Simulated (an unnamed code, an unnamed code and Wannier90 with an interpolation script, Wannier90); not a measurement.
**Settings in Wannier-interpolated G0W0: SiC (F-43m)**

Wanted: errors and cost of interpolated bands of SiC (F-43m) under coarser or faulty settings.

Main program and level: Wannier90 4.0.3; maximally localised Wannier functions from the overlaps of LDA states (plane waves, PAW).

## Step 1: The starting structure

Symmetry: F-43m, No. 216, cubic system. Conventional cell: a = 4.358 Å, b = 4.358 Å, c = 4.358 Å, α = 90.00°, β = 90.00°, γ = 90.00°. Nearest to Si lie 4 C at 1.89 Å. Nearest to C lie 4 Si at 1.89 Å. Farther neighbours are not listed.

The cell and positions come from the Crystallography Open Database and are kept as given unless a step says otherwise.

## Step 2: Wannier model on 10×10×10, by Wannier90

File w.win:

```
num_iter = 1200
conv_tol = 1.0e-8
conv_window = 5
dis_num_iter = 4000
dis_conv_tol = 1.0e-8
dis_mix_ratio = 0.7
write_hr = true
use_ws_distance = false
num_print_cycles = 50
! dft wannier90 interface
! projections by site (counted from 0) and shell: 1 2S, 1 2P, 0 3P
! states of the run's bands (counted from 1): 1-15
num_bands = 15
num_wann  = 7
dis_win_min = 0.54
dis_win_max = 34.02
dis_froz_min = 0.54
dis_froz_max = 13.36
guiding_centres = true

begin unit_cell_cart
Ang
                      0.0                    2.179                    2.179
                    2.179                      0.0                    2.179
                    2.179                    2.179                      0.0
end unit_cell_cart

begin atoms_frac
Si                       0.0                      0.0                      0.0
C                       0.75                     0.75                     0.75
end atoms_frac

mp_grid = 10 10 10

[... the mesh's points ...]
```

Command:

```sh
> OMP_NUM_THREADS=1 mpirun -n 8 wannier90.x w > wannier90.x.log
```

Log:

```text
TEM
                                    ------

                              Lattice Vectors (Ang)
                    a_1     0.000000   2.179000   2.179000
                    a_2     2.179000   0.000000   2.179000
                    a_3     2.179000   2.179000   0.000000

                   Unit Cell Volume:      20.69196  (Ang^3)

                        Reciprocal-Space Vectors (Ang^-1)
                    b_1    -1.441759   1.441759   1.441759
                    b_2     1.441759  -1.441759   1.441759
                    b_3     1.441759   1.441759  -1.441759

 *----------------------------------------------------------------------------*
 |   Site       Fractional Coordinate          Cartesian Coordinate (Ang)     |
 +----------------------------------------------------------------------------+
 | si   1   0.00000   0.00000   0.00000   |    0.00000   0.00000   0.00000    |
 | c    1   0.75000   0.75000   0.75000   |    3.26850   3.26850   3.26850    |
 *----------------------------------------------------------------------------*
                                ------------
                                K-POINT GRID
                                ------------

             Grid size = 10 x 10 x 10      Total points = 1000

 *---------------------------------- MAIN ------------------------------------*
 |  Number of Wannier Functions               :                 7             |
 |  Number of Objective Wannier Functions     :                 7             |
 |  Number of input Bloch states              :                15             |
 |  Output verbosity (1=low, 5=high)          :                 1             |
 |  Timing Level (1=low, 5=high)              :                 1             |
 |  Optimisation (0=memory, 3=speed)          :                 3             |
 |  Length Unit                               :               Ang             |
 |  Post-processing setup (write *.nnkp)      :                 F             |
 |  Using Gamma-only branch of algorithms     :                 F             |
 *----------------------------------------------------------------------------*
 *------------------------------- WANNIERISE ---------------------------------*
 |  Total number of iterations                :              1200             |
 |  Number of CG steps before reset           :                 5             |
 |  Trial step length for line search         :             2.000             |
 |  Convergence tolerence                     :         0.100E-07             |
 |  Convergence window                        :                 5             |
 |  Iterations between writing output         :                50             |
 |  Iterations between backing up to disk     :               100             |
 |  Write r^2_nm to file                      :                 F             |
[...]
O_D=      8.8686237 O_OD=      5.8894972 O_TOT=     22.9422958 <-- SPRD
 Delta: O_D= -0.2649787E+01 O_OD= -0.3454774E+00 O_TOT= -0.2995264E+01 <-- DLTA
 ------------------------------------------------------------------------------
 Cycle:     50
[...]
WF centre and spread    2  (  3.269393,  3.269141,  3.281375 ) 
[... cut ...]
 O_D= -0.1336937E-03 O_OD= -0.1049095E-03 O_TOT= -0.2386032E-03 <-- DLTA
[...]
Cycle:    600
[...]
Sum of centres and spreads ( 12.969231, 12.982422, 12.957581 )    18.73649241

    600    -0.288E-03     0.4804885567       18.7364924108       7.59  <-- CONV
        O_D=      2.6062596 O_OD=      7.9460578 O_TOT=     18.7364924 <-- SPRD
 Delta: O_D=  0.4942462E-04 O_OD= -0.3372989E-03 O_TOT= -0.2878743E-03 <-- DLTA
[...]
Delta: O_D= -0.2366113E-03 O_OD= -0.1722678E-03 O_TOT= -0.4088791E-03 <-- DLTA
[...]
Cycle:   1150
[...]
1150    -0.624E-03     1.0051716868       18.6619156469      12.71  <-- CONV
        O_D=      2.6093373 O_OD=      7.8684033 O_TOT=     18.6619156 <-- SPRD
 Delta: O_D= -0.5579097E-03 O_OD= -0.6654487E-04 O_TOT= -0.6244545E-03 <-- DLTA
[...]
Cycle:   1200
[...]
Sum of centres and spreads ( 12.962383, 12.981705, 12.962416 )    18.65111338

   1200    -0.311E-03     0.4034474824       18.6511133774      13.18  <-- CONV
        O_D=      2.6051655 O_OD=      7.8617729 O_TOT=     18.6511134 <-- SPRD
 Delta: O_D= -0.2064239E-03 O_OD= -0.1046822E-03 O_TOT= -0.3111061E-03 <-- DLTA
 ------------------------------------------------------------------------------
 Final State
[...]
WF centre and spread    6  ( -0.050738, -0.004502,  0.004356 )     3.06319433
  WF centre and spread    7  (  0.005504,  0.032473,  0.007231 )     2.97664255
  Sum of centres and spreads ( 12.962383, 12.981705, 12.962416 )    18.65111338

         Spreads (Ang^2)       Omega I      =     8.184174991
        ================       Omega D      =     2.605165490
                               Omega OD     =     7.861772897
    Final Spread (Ang^2)       Omega Total  =    18.651113377
 ------------------------------------------------------------------------------

 Writing checkpoint file w.chk... done

 *---------------------------------------------------------------------------*
 |                               PLOTTING                                    |
 *---------------------------------------------------------------------------*

 *===========================================================================*
 |                             TIMING INFORMATION                            |
 *===========================================================================*
 |    Tag                                                Ncalls      Time (s)|
 |---------------------------------------------------------------------------|
 |kmesh: get                                        :         1         0.221|
 |overlap: read                                     :         1         1.003|
 |dis: main                                         :         1         2.044|
 |wann: main                                        :         1        11.168|
 |plot: main                                        :         1         0.081|
 *---------------------------------------------------------------------------*
 All done: wannier90 exiting
```

Elapsed: 16 s, on 8 MPI ranks of Arm Neoverse V2, shared host.

The loop ended before it converged.

## Step 3: Wannier model on 10×10×10, by Wannier90

Edit w.win of step 2 so:

```diff
@@ -10,10 +10,10 @@
 ! dft wannier90 interface
-! projections by site (counted from 0) and shell: 1 2S, 1 2P, 0 3P
-! states of the run's bands (counted from 1): 1-15
-num_bands = 15
-num_wann  = 7
+! projections by site (counted from 0) and shell: 1 2S, 1 2P, 0 3S, 0 3P
+! states of the run's bands (counted from 1): 1-17
+num_bands = 17
+num_wann  = 8
 dis_win_min = 0.54
-dis_win_max = 34.02
+dis_win_max = 35.99
 dis_froz_min = 0.54
-dis_froz_max = 13.36
+dis_froz_max = 14.56
 guiding_centres = true
```

Log:

```text
[banner, memory and clock lines left out]
TEM
                                    ------

                              Lattice Vectors (Ang)
                    a_1     0.000000   2.179000   2.179000
                    a_2     2.179000   0.000000   2.179000
                    a_3     2.179000   2.179000   0.000000

                   Unit Cell Volume:      20.69196  (Ang^3)

                        Reciprocal-Space Vectors (Ang^-1)
                    b_1    -1.441759   1.441759   1.441759
                    b_2     1.441759  -1.441759   1.441759
                    b_3     1.441759   1.441759  -1.441759

 *----------------------------------------------------------------------------*
 |   Site       Fractional Coordinate          Cartesian Coordinate (Ang)     |
 +----------------------------------------------------------------------------+
 | si   1   0.00000   0.00000   0.00000   |    0.00000   0.00000   0.00000    |
 | c    1   0.75000   0.75000   0.75000   |    3.26850   3.26850   3.26850    |
 *----------------------------------------------------------------------------*
                                ------------
                                K-POINT GRID
                                ------------

             Grid size = 10 x 10 x 10      Total points = 1000

 *---------------------------------- MAIN ------------------------------------*
 |  Number of Wannier Functions               :                 8             |
 |  Number of Objective Wannier Functions     :                 8             |
 |  Number of input Bloch states              :                17             |
 |  Output verbosity (1=low, 5=high)          :                 1             |
 |  Timing Level (1=low, 5=high)              :                 1             |
[...]
Delta: O_D=  0.2380082E-04 O_OD= -0.3333170E-04 O_TOT= -0.9530876E-05 <-- DLTA
 Cycle:   1200
[...]
Sum of centres and spreads ( 13.203221, 12.812209, 12.883977 )    27.09016264

   1200    -0.206E-02     1.0393907635       27.0901626364      18.38  <-- CONV
        O_D=      3.7455270 O_OD=     12.0972090 O_TOT=     27.0901626 <-- SPRD
 Delta: O_D= -0.2516805E-02 O_OD=  0.4524452E-03 O_TOT= -0.2064360E-02 <-- DLTA
 Final State
[...]
WF centre and spread    7  (  0.006265, -0.043713, -0.028869 )     3.71157610
  WF centre and spread    8  (  0.021964, -0.005470, -0.033839 )     3.73993991
  Sum of centres and spreads ( 13.203221, 12.812209, 12.883977 )    27.09016264

         Spreads (Ang^2)       Omega I      =    11.247426639
        ================       Omega D      =     3.745526959
                               Omega OD     =    12.097209038
    Final Spread (Ang^2)       Omega Total  =    27.090162636

 Writing checkpoint file w.chk... done

 *---------------------------------------------------------------------------*
 |                               PLOTTING                                    |
 *---------------------------------------------------------------------------*

 *===========================================================================*
 |                             TIMING INFORMATION                            |
 *===========================================================================*
 |    Tag                                                Ncalls      Time (s)|
 |---------------------------------------------------------------------------|
 |kmesh: get                                        :         1         0.221|
 |overlap: read                                     :         1         1.282|
 |dis: main                                         :         1         4.702|
 |wann: main                                        :         1        13.655|
 |plot: main                                        :         1         0.105|
 *---------------------------------------------------------------------------*
 All done: wannier90 exiting
```

The job ended after 21 s (8 MPI ranks).

Frozen up to 5.32 eV; above it the model need not follow the bands. The electronic bands at the labelled points (eV, zero at the valence-band top; v1 is the highest filled band, c1 the lowest empty one):

| point | v3 | v2 | v1 | c1 | c2 | c3 | c4 |
| --- | --- | --- | --- | --- | --- | --- | --- |
| Γ | 0.00 | 0.00 | 0.00 | 6.49 | 7.52 | 7.52 | 7.52 |
| halfway | -3.32 | -1.98 | -1.93 | 3.84 | 7.25 | 11.02 | 11.10 |
| X | -7.82 | -3.19 | -3.19 | 1.32 | 4.19 | 15.48 | 15.48 |
| halfway | -7.63 | -4.27 | -3.06 | 2.32 | 5.29 | 14.61 | 15.06 |
| U | -7.33 | -5.55 | -2.60 | 2.12 | 8.78 | 12.67 | 13.53 |
| jump to K | -7.36 | -5.52 | -2.63 | 1.92 | 8.75 | 12.76 | 13.71 |
| halfway | -4.44 | -2.94 | -0.53 | 6.83 | 8.16 | 9.06 | 10.34 |
| Γ | 0.00 | 0.00 | 0.00 | 6.49 | 7.52 | 7.52 | 7.52 |
| halfway | -4.26 | -0.62 | -0.59 | 6.18 | 8.88 | 8.89 | 9.32 |
| L | -8.55 | -1.06 | -1.06 | 5.88 | 9.96 | 10.05 | 10.05 |
| halfway | -7.82 | -3.71 | -2.28 | 5.18 | 8.38 | 11.16 | 12.42 |
| W | -7.04 | -5.06 | -4.56 | 8.00 | 9.62 | 10.68 | 13.61 |
| halfway | -7.51 | -4.13 | -4.06 | 3.03 | 6.66 | 13.60 | 14.68 |
| X | -7.82 | -3.19 | -3.19 | 1.32 | 4.19 | 15.48 | 15.48 |

The same for Kohn-Sham, solved directly:

| point | v3 | v2 | v1 | c1 | c2 | c3 | c4 |
| --- | --- | --- | --- | --- | --- | --- | --- |
| Γ | 0.00 | 0.00 | 0.00 | 6.27 | 7.20 | 7.20 | 7.20 |
| X | -7.82 | -3.19 | -3.19 | 1.32 | 4.19 | 13.82 | 13.82 |
| U | -7.28 | -5.57 | -2.60 | 3.04 | 7.65 | 11.70 | 12.30 |
| K | -7.28 | -5.57 | -2.60 | 3.04 | 7.65 | 11.70 | 12.30 |
| Γ | 0.00 | 0.00 | 0.00 | 6.27 | 7.20 | 7.20 | 7.20 |
| L | -8.55 | -1.06 | -1.06 | 5.38 | 7.14 | 7.14 | 9.91 |
| W | -7.04 | -5.02 | -4.71 | 5.14 | 9.33 | 9.36 | 9.62 |
| X | -7.82 | -3.19 | -3.19 | 1.32 | 4.19 | 13.82 | 13.82 |

The first set of electronic bands as a text plot (rows in eV, shown from -8.0 to 7.3 only):

```
    7.0 | ++   ++       +      +++  ++   +               + +
    6.3 |+                            +++ ++++     +
    5.7 |   +    +                            +++++ ++        +
    5.1 |    ++        +                              ++
    4.4 |         ++ ++    ++++                         +      ++
    3.8 |      +    +                                       +
    3.1 |       +       +                                    +
    2.5 |        +     + +                                    +
    1.9 |         ++      +
    1.2 |           +++                                        ++
    0.6 |
    0.0 |**                      **********
   -0.7 |  **                  **   **     *****
   -1.3 |   ***              **   ***    *      *****
   -1.9 |      *            *    *        *        * *
   -2.6 |    ** **       ***      **                * **
   -3.2 |      *  *******       **         *         *  *      **
   -3.9 |                      *                      *       *
   -4.5 |       *      *     ** *           *          * *****
   -5.1 |        *      **  *  *             *          ****
   -5.8 |                 **
   -6.4 |         **         **               *
   -7.0 |                 ***                           *****
   -7.7 |           ******                     *      **     ****
         Γ           X  U|K            Γ         L        W     X
```

The loop ended before it converged.

[end of part 1 of 3]

[Paths, hosts, dates, memory and timing lines, banners, echoed tables and standing remarks are left out of the program output.]

[Logs are printed without paths, hosts, clocks, repeated set-up lines and the standing remarks that a program may print on its own settings, such as how far it seeks lower states.]

[Runs of the session that timed out or met a known fault of the program may be left out.]

[Hosts, paths, dates, database ids (printed as entryN), source tags and the programs' standing remarks are cut or masked in the printed files.]
